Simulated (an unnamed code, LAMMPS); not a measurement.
# Liquid mixture of methyl acetate and ethanol at 300 K (83 atoms): cost and accuracy of settings, part 2 of 3

Aim: see how far forces, energy, pressure and gap of liquid mixture of methyl acetate and ethanol at 300 K (83 atoms) move when the settings change, and what each change costs. A setting counts as converged where the r.m.s. difference of forces stays under 1 % of the r.m.s. force.

unnamed code; Kohn-Sham DFT, PBE+D4, PAW (set soft_2), plane waves.

The cell: 19 C, 10 O and 54 H. The network of contacts between molecules at the start is that of the classical potential that made the cell. The density was typed from a rule of thumb and may lie off the real one at this temperature. The Brillouin zone is sampled at Γ only, in a cell whose shortest periodic width is 10 Å.

So far. Step 4 (Support functions low): Forces differ from the reference by 8.2 meV/Å r.m.s., 0.93 % of their size, within a tolerance of 1 %; the energy by -4.1 meV/atom and the pressure by -0.043 GPa. It took 2.6 min and 12 cycles; the reference's time can't be set against it, since the two runs asked for unlike analyses.

### 5. JTH PAW set (1380 eV)

The potentials are swapped, which tests an error that a higher cutoff doesn't remove. Both sets freeze the same number of core electrons. Besides, the cutoff goes from 420 to 1380 eV.

This step: Kohn-Sham DFT, PBE+D4, PAW (jth set), plane waves (unnamed code).

Input file input.yaml:

```yaml
crystal:
  lattice:
    - [9.68134, 0.0, 0.0]
    - [0.0, 9.68134, 0.0]
    - [0.0, 0.0, 9.68134]
  atoms:
    [... the 83 atom lines of step 3 ...]
kpoints:
  mp_grid: { grid: [1, 1, 1] }
hamiltonian:
  xc: pbe
  dispersion: d4
  pseudopotentials: { kind: paw, source: jth }
scf:
  occupations: { method: fermi_dirac, width: 0.05 }
output:
  forces: true
  stress: true
  populations: intrinsic
  dos:
    method: { smearing: { sigma: 0.08 } }
    de: 0.1
    projected: { site_lists: { C: [C], H: [H], O: [O] } }
  eigenvalues: true
```

The run is started by

```bash
$ dft run input.yaml --threads 4 --pin off --max-ram 8192MiB --backend cpu --events-out ev --progress --plain --runs-dir out
```

Numbers of over 12 decimals in the logs are rounded to 6 here.

What it wrote:

```text
Warning: <dir> the checks of this C dataset prove no rule for summing its radial tables, as where they were carried onto another mesh than they were made on, and Gregory's rule is taken, under which a leading mesh point left out moves its sums only by what lay on the interval it spanned. [...]
Warning: <dir> the checks of this O dataset prove no rule for summing its radial tables, as where they were carried onto another mesh than they were made on, and Gregory's rule is taken, under which a leading mesh point left out moves its sums only by what lay on the interval it spanned. [...]
Warning: <dir> the checks of this H dataset prove no rule for summing its radial tables, as where they were carried onto another mesh than they were made on, and Gregory's rule is taken, under which a leading mesh point left out moves its sums only by what lay on the interval it spanned. [...]
[...]
Crystal: 83 atoms, lattice volume = 907.416 Å³
Basis set: ecut = 1380 eV, 105759 PW (Γ), exchange–correlation on 360×360×360 points (8 copies of the dense FFT grid, shifted against one another)
Bands: 178, of which v1, the nominal top of the filled ones, is band 95 counted from 1 (94 counted from 0)
Symmetry: 1 space group operations
[...]
k-points: 1
[...]
SCF iter   1: F=—  HF=-11353.654934 eV  |F-HF|=—  |Δ(HF+E_count)|=         —  Δρ=1.13e-1  dr2=1.34e2  ethr=3.10e-3  ⟨swp⟩=7.0  Hψ=1327  notcnv=0  defer=56
[...]
SCF iter  11: F=—  HF=-11305.763206 eV  |F-HF|=—  |Δ(HF+E_count)|=   5.60e-9  Δρ=4.94e-6  dr2=2.08e-7  ethr=9.42e-10  ⟨swp⟩=2.0  Hψ=193  notcnv=0  defer=75
SCF iter  12: F=-11305.763206 eV  HF=-11305.763206 eV  |F-HF|=5.38e-9  |Δ(HF+E_count)|=   9.16e-8  Δρ=1.96e-6  dr2=2.83e-8  ethr=5.26e-11  ⟨swp⟩=23.0  Hψ=1716  notcnv=0
SCF 1 converged in 12 iterations: F = -11305.763206 eV  dr2 = 2.83e-8
[...]
SCF converged after 12 iterations
Free energy (F): -11305.763206 eV
[...]
Internal energy: -11305.763206 eV  (E = F + TS)
E sigma→0 (E₀):  -11305.763206 eV
Fermi energy:    0.239257 eV
[...]
Σ components = -11305.763206   (vs F -11305.763206, Δ=0.00e0)
--- Forces (eV/Å), atoms counted from 1 ---
  atom   1  C      2.35013982    -0.04456931    -0.21973536
  atom   2  C     -0.13743023    -0.09726986     0.72463406
  atom   3  O     -0.18592846    -0.76168832    -0.01828394
  atom   4  O      0.32818603     1.54692830     1.06139609
[...]
atom  83  H      1.49639237     0.11946735    -0.66421221
  max |Σ_I F_I| component: 4.45e-5 eV/Å
--- Stress (GPa, compression-positive) ---
        1.631772      -0.342668       0.593919
       -0.342668       2.464664      -0.253752
        0.593919      -0.253752       3.219585
  P = ⅓ Tr σ = 2.4387 GPa (24.387 kbar)
--- Band table (eV) ---
[...]
--- intrinsic populations: 83 sites ---
  site symbol       q [e]
     0      C      4.5736
     1      C      3.4648
     2      O      6.4616
[...]
82      H      0.6374
  spilling = 0.000000 (of n_electrons = 190.000000)
```

It took 2.3 min on 4 threads of Arm Neoverse N1, shared host; peak memory 6.9 GiB; 6.7 min of CPU time.

Notices of the run: radial quadrature taken.

Keys that differ from the reference: hamiltonian.pseudopotentials.kind = "paw" and hamiltonian.pseudopotentials.source = "jth".

Forces differ from the reference by 25 meV/Å r.m.s., 2.9 % of their size; the gap by -0.017 eV. It took 2.3 min and 12 cycles; the reference's time can't be set against it, since the two runs asked for unlike analyses.

### 6. Cutoff 200 eV

A lower cutoff means fewer plane waves; the question is what that does to the forces. It goes from 420 to 200 eV.

This step: Kohn-Sham DFT, PBE+D4, PAW (set soft_2), plane waves (unnamed code).

input.yaml, the sections that differ from step 5:

```yaml
hamiltonian:
  xc: pbe
  dispersion: d4
output:
  forces: true
  stress: true
  populations: true
  dos:
    method: { smearing: { sigma: 0.1 } }
    de: 0.1
    projected: { site_lists: { C: [C], H: [H], O: [O] } }
  eigenvalues: true
basis:
  ecutwfc: "200 eV"
# crystal, kpoints, scf: as in step 5
```

What it wrote:

```text
Warning: basis.ecutwfc = 200 eV is below the records' recommended 420 eV, and the density's cutoff is lower with it unless basis.ecutrho_ratio is high enough to keep the records' density cutoff: compare with a run at a higher cutoff
[...]
Crystal: 83 atoms, lattice volume = 907.416 Å³
Basis set: ecut = 200 eV, 5743 PW (Γ), exchange–correlation on 90×90×90 points (8 copies of the dense FFT grid, shifted against one another)
Bands: 178, of which v1, the nominal top of the filled ones, is band 95 counted from 1 (94 counted from 0)
Symmetry: 1 space group operations
[...]
k-points: 1
[...]
SCF iter   1: F=—  HF=-11199.814125 eV  |F-HF|=—  |Δ(HF+E_count)|=         —  Δρ=7.20e-2  dr2=1.84e1  ethr=1.77e-3  ⟨swp⟩=6.0  Hψ=830  notcnv=0  defer=32
[...]
SCF iter  11: F=-11193.935606 eV  HF=-11193.935606 eV  |F-HF|=1.89e-8  |Δ(HF+E_count)|=   5.44e-8  Δρ=2.22e-6  dr2=3.71e-8  ethr=5.26e-11  ⟨swp⟩=17.0  Hψ=1190  notcnv=0
SCF 1 converged in 11 iterations: F = -11193.935606 eV  dr2 = 3.71e-8
[...]
SCF converged after 11 iterations
Free energy (F): -11193.935606 eV
[...]
Internal energy: -11193.935606 eV  (E = F + TS)
E sigma→0 (E₀):  -11193.935606 eV
Fermi energy:    0.405599 eV
[...]
--- Forces (eV/Å), atoms counted from 1 ---
  atom   1  C      2.39278572     0.42443558    -1.17480553
  atom   2  C      0.55521627     1.20804626     3.96118757
  atom   3  O     -0.58497966    -1.89605670    -2.52036658
  atom   4  O      0.53603107     1.51405128    -0.80837528
  atom   5  C     -0.39117981     0.12224269     1.54389327
  atom   6  H      0.18039093    -0.23864424    -0.69669573
  atom   7  H     -1.45931913     0.89295448    -0.75717728
  atom   8  H     -0.82193652    -0.73643822    -0.07906698
  atom   9  H      1.42562264     0.12683427     1.13356111
  atom  10  H     -0.31219435     0.19505817     0.04909780
  atom  11  H     -1.30746088    -1.80883442    -0.97937619
  atom  12  C      0.65980694    -0.72143837     2.28041603
  atom  13  C     -0.39466446     1.36520094     1.33791230
  atom  14  O      1.58774931    -1.05868918    -2.62692517
[...]
atom  82  H     -0.36266411    -0.26312814     0.33659807
  atom  83  H      2.49919104    -0.43837562    -0.71733147
  max |Σ_I F_I| component: 7.06e-4 eV/Å
--- Stress (GPa, compression-positive) ---
        2.874752      -0.260407       0.707531
       -0.260407       4.150244      -0.430824
        0.707531      -0.430824       4.664680
  P = ⅓ Tr σ = 3.8966 GPa (38.966 kbar)
--- Band table (eV) ---
[...]
--- Löwdin populations: 83 sites ---
  site symbol       q [e]
     0      C      4.4935
     1      C      3.3733
     2      O      6.4366
[...]
82      H      0.6076
  spilling = 0.013360 (of n_electrons = 190.000000)
```

The job ended after 11 s (4 threads; peak memory 0.42 GiB; 28 s of CPU time).

The program notes that the cutoff lies under the one recommended for these potentials.

Forces differ from the reference by 679 meV/Å r.m.s., 77 % of their size, far over a tolerance of 1 %; the energy by +1346 meV/atom, the pressure by +1.5 GPa and the gap by +0.14 eV. The setting is coarser than the default on purpose.

### 7. Dispersion D3(BJ)+ATM

One dispersion term is swapped for another; the reference holds D4. Such a term doesn't depend on the density, so the levels stay.

This step: Kohn-Sham DFT, PBE+D3(BJ) with three-body term, PAW (set soft_2), plane waves (unnamed code).

input.yaml, the sections that differ from step 6:

```yaml
hamiltonian:
  xc: pbe
  dispersion: d3bjatm
output:
  forces: true
  stress: true
  populations: true
  dos:
    method: { smearing: { sigma: 0.15 } }
    de: 0.1
    projected: { site_lists: { C: [C], H: [H], O: [O] } }
  eigenvalues: true
# crystal, kpoints, scf: as in step 6
# basis: removed
```

What it wrote:

```text
[...]
Crystal: 83 atoms, lattice volume = 907.416 Å³
Basis set: ecut = 420 eV, 17773 PW (Γ), exchange–correlation on 144×144×144 points (8 copies of the dense FFT grid, shifted against one another)
Bands: 178, of which v1, the nominal top of the filled ones, is band 95 counted from 1 (94 counted from 0)
Symmetry: 1 space group operations
[...]
k-points: 1
[...]
SCF iter   1: F=—  HF=-11305.883696 eV  |F-HF|=—  |Δ(HF+E_count)|=         —  Δρ=4.60e-3  dr2=2.63e-1  ethr=1.77e-3  ⟨swp⟩=6.0  Hψ=839  notcnv=0  defer=29
[...]
SCF iter   8: F=—  HF=-11305.828145 eV  |F-HF|=—  |Δ(HF+E_count)|=   6.61e-7  Δρ=1.21e-5  dr2=1.12e-6  ethr=2.66e-9  ⟨swp⟩=2.0  Hψ=194  notcnv=0  defer=79
SCF iter   9: F=-11305.828145 eV  HF=-11305.828145 eV  |F-HF|=9.66e-10  |Δ(HF+E_count)|=   8.71e-8  Δρ=3.22e-6  dr2=8.89e-8  ethr=5.26e-11  ⟨swp⟩=15.0  Hψ=1340  notcnv=0
SCF 1 converged in 9 iterations: F = -11305.828145 eV  dr2 = 8.89e-8
[...]
SCF converged after 9 iterations
Free energy (F): -11305.828145 eV
[...]
Internal energy: -11305.828145 eV  (E = F + TS)
E sigma→0 (E₀):  -11305.828145 eV
Fermi energy:    0.250731 eV
[...]
Σ components = -11305.828145   (vs F -11305.828145, Δ=0.00e0)
--- Forces (eV/Å), atoms counted from 1 ---
  atom   1  C      2.36121411    -0.02618873    -0.25436220
  atom   2  C     -0.13076783    -0.07245459     0.81702641
  atom   3  O     -0.18444904    -0.78828446    -0.08193051
  atom   4  O      0.32045828     1.52346917     1.02626112
[...]
atom  83  H      1.54882831     0.08451514    -0.64997483
  max |Σ_I F_I| component: 3.70e-4 eV/Å
--- Stress (GPa, compression-positive) ---
        1.589862      -0.349891       0.590024
       -0.349890       2.444185      -0.249027
        0.590025      -0.249025       3.170108
  P = ⅓ Tr σ = 2.4014 GPa (24.014 kbar)
--- Band table (eV) ---
[...]
--- Löwdin populations: 83 sites ---
  site symbol       q [e]
     0      C      4.4902
     1      C      3.4186
     2      O      6.4006
[...]
82      H      0.6305
  spilling = 0.014024 (of n_electrons = 190.000000)
```

Wall time 20 s (4 threads); peak memory 0.87 GiB; 53 s of CPU time.

Forces differ from the reference by 2.8 meV/Å r.m.s., 0.31 % of their size; the pressure by -0.023 GPa.

### 8. Support functions high

With localised support functions most steps grow linearly with size, though the diagonalisation grows faster unless the density matrix is cut; this run measures error and cost at this size. Besides, the program derives a nominal cutoff of 631 eV for this run, against the reference's 420.

This step: Kohn-Sham DFT, PBE+D4, PAW (set soft_2), localised support functions (high) (unnamed code).

Edit input.yaml of step 7 so:

```diff
@@ -11,5 +11,7 @@
   xc: pbe
-  dispersion: d3bjatm
+  dispersion: d4
 scf:
   occupations: { method: fermi_dirac, width: 0.05 }
+  eigensolver: { kind: { support_functions: { accuracy: high } } }
+  max_iter: 150
 output:
```

What it wrote:

```text
[...]
Warning: basis.ecutwfc = 631 eV, auto-derived: no grid that the accuracy of the support functions lays serves the files at the lower one that their records recommend; a deck with other species or settings can derive another value
[...]
Crystal: 83 atoms, lattice volume = 907.416 Å³
Basis set: ecut = 631 eV, 32675 PW (Γ), exchange–correlation on 216×216×216 points (8 copies of the dense FFT grid, shifted against one another)
Bands: 114, of which v1, the nominal top of the filled ones, is band 95 counted from 1 (94 counted from 0)
Symmetry: 1 space group operations
k-points: 1
[...]
SCF iter   1: F=—  HF=-11337.424380 eV  |F-HF|=—  |Δ(HF+E_count)|=         —  Δρ=1.11e-1  dr2=1.26e2  ethr=1.00e-1
[...]
SCF iter  47: F=—  HF=-11305.994347 eV  |F-HF|=—  |Δ(HF+E_count)|=   4.47e-6  Δρ=1.09e-8  dr2=1.42e-12  ethr=1.00e-12  κ⁻¹=1.4e-3(r=5)
SCF iter  48: F=-11305.994351 eV  HF=-11305.994351 eV  |F-HF|=1.82e-12  |Δ(HF+E_count)|=   4.13e-6  Δρ=7.66e-9  dr2=6.46e-13  ethr=1.00e-12
SCF 1 converged in 48 iterations: F = -11305.994515 eV  dr2 = 6.46e-13
[...]
SCF converged after 48 iterations
[...]
Free energy (F): -11305.994515 eV
[...]
Internal energy: -11305.994515 eV  (E = F + TS)
E sigma→0 (E₀):  -11305.994515 eV
Fermi energy:    0.249712 eV
[...]
Σ components = -11305.994515   (vs F -11305.994515, Δ=0.00e0)
--- Forces (eV/Å), atoms counted from 1 ---
  atom   1  C      2.36110706    -0.02259233    -0.25625829
  atom   2  C     -0.13261760    -0.07203047     0.83188350
  atom   3  O     -0.18994848    -0.79226652    -0.09098505
  atom   4  O      0.32149289     1.52585080     1.02889858
[...]
atom  83  H      1.56349869     0.07777547    -0.65409198
  max |Σ_I F_I| component: 8.83e-5 eV/Å
--- Stress (GPa, compression-positive) ---
        1.561602      -0.351305       0.593281
       -0.351305       2.429174      -0.247096
        0.593280      -0.247096       3.150787
  P = ⅓ Tr σ = 2.3805 GPa (23.805 kbar)
--- Band table (eV) ---
[...]
--- Löwdin populations: 83 sites ---
  site symbol       q [e]
     0      C      4.4900
     1      C      3.4189
     2      O      6.4004
[...]
82      H      0.6306
  spilling = 0.014031 (of n_electrons = 190.000000)
[...]
```

Wall time 31 min (4 threads); peak memory 7.5 GiB.

The program notes that no search for missed states was made.

Keys that differ from the reference: support_functions.accuracy = "high" and scf.max_iter = 150.

Forces differ from the reference by 8.3 meV/Å r.m.s., 0.94 % of their size, within a tolerance of 1 %; the energy by -4.1 meV/atom and the pressure by -0.044 GPa. It took 31 min and 48 cycles; the reference's time can't be set against it, since the two runs asked for unlike analyses.

### 9. Functional BLYP+D4

BLYP pairs Becke exchange with LYP correlation, a common choice for molecules and liquids; it tends to underbind solids. Besides, the parameters of the dispersion term change with the functional.

This step: Kohn-Sham DFT, BLYP+D4, PAW (set soft_2), plane waves (unnamed code).

Edit input.yaml of step 8 so:

```diff
@@ -10,3 +10,3 @@
 hamiltonian:
-  xc: pbe
+  xc: blyp
   dispersion: d4
@@ -14,4 +14,2 @@
   occupations: { method: fermi_dirac, width: 0.05 }
-  eigensolver: { kind: { support_functions: { accuracy: high } } }
-  max_iter: 150
 output:
```

What it wrote:

```text
[...]
Crystal: 83 atoms, lattice volume = 907.416 Å³
Basis set: ecut = 420 eV, 17773 PW (Γ), exchange–correlation on 144×144×144 points (8 copies of the dense FFT grid, shifted against one another)
Bands: 178, of which v1, the nominal top of the filled ones, is band 95 counted from 1 (94 counted from 0)
Symmetry: 1 space group operations
[...]
k-points: 1
[...]
SCF iter   1: F=—  HF=-11376.360058 eV  |F-HF|=—  |Δ(HF+E_count)|=         —  Δρ=8.41e-2  dr2=3.53e1  ethr=1.77e-3  ⟨swp⟩=18.0  Hψ=2183  notcnv=0  defer=42
[...]
SCF iter  12: F=—  HF=-11342.726028 eV  |F-HF|=—  |Δ(HF+E_count)|=   4.23e-8  Δρ=3.86e-6  dr2=1.42e-7  ethr=4.80e-10  ⟨swp⟩=3.0  Hψ=196  notcnv=0  defer=79
SCF iter  13: F=-11342.726028 eV  HF=-11342.726028 eV  |F-HF|=1.93e-8  |Δ(HF+E_count)|=   1.90e-8  Δρ=2.24e-6  dr2=3.64e-8  ethr=5.26e-11  ⟨swp⟩=21.0  Hψ=1651  notcnv=0
SCF 1 converged in 13 iterations: F = -11342.726028 eV  dr2 = 3.64e-8
[...]
SCF converged after 13 iterations
Free energy (F): -11342.726028 eV
[...]
Internal energy: -11342.726028 eV  (E = F + TS)
E sigma→0 (E₀):  -11342.726028 eV
Fermi energy:    0.408196 eV
[...]
Σ components = -11342.726028   (vs F -11342.726028, Δ=0.00e0)
--- Forces (eV/Å), atoms counted from 1 ---
  atom   1  C      2.36549549     0.10864215    -0.48623352
  atom   2  C     -0.04259831     0.06666586     0.80586053
  atom   3  O     -0.13922845    -0.74304247    -0.01830975
  atom   4  O      0.31696472     1.45984830     0.82692504
[...]
atom  83  H      1.63446978     0.01782565    -0.72646747
  max |Σ_I F_I| component: 9.63e-5 eV/Å
--- Stress (GPa, compression-positive) ---
        1.545504      -0.304536       0.664851
       -0.304536       2.573732      -0.275548
        0.664852      -0.275549       3.364041
  P = ⅓ Tr σ = 2.4944 GPa (24.944 kbar)
--- Band table (eV) ---
[...]
--- Löwdin populations: 83 sites ---
  site symbol       q [e]
     0      C      4.4644
     1      C      3.4069
     2      O      6.4069
[...]
82      H      0.6316
  spilling = 0.014405 (of n_electrons = 190.000000)
```

Elapsed: 44 s, on 4 threads; peak memory 0.88 GiB.

Forces differ from the reference by 126 meV/Å r.m.s., 14 % of their size; the pressure by +0.070 GPa and the gap by +0.017 eV. It took 44 s and 13 cycles; the reference's time can't be set against it, since the two runs asked for unlike analyses.

(Continued in part 3 of 3.)

[Logs are printed without paths, hosts, clocks, repeated set-up lines and the standing remarks that a program may print on its own settings, such as how far it seeks lower states.]

[Hosts, paths, dates, database ids (printed as entryN), source tags and the programs' standing remarks are cut or masked in the printed files.]
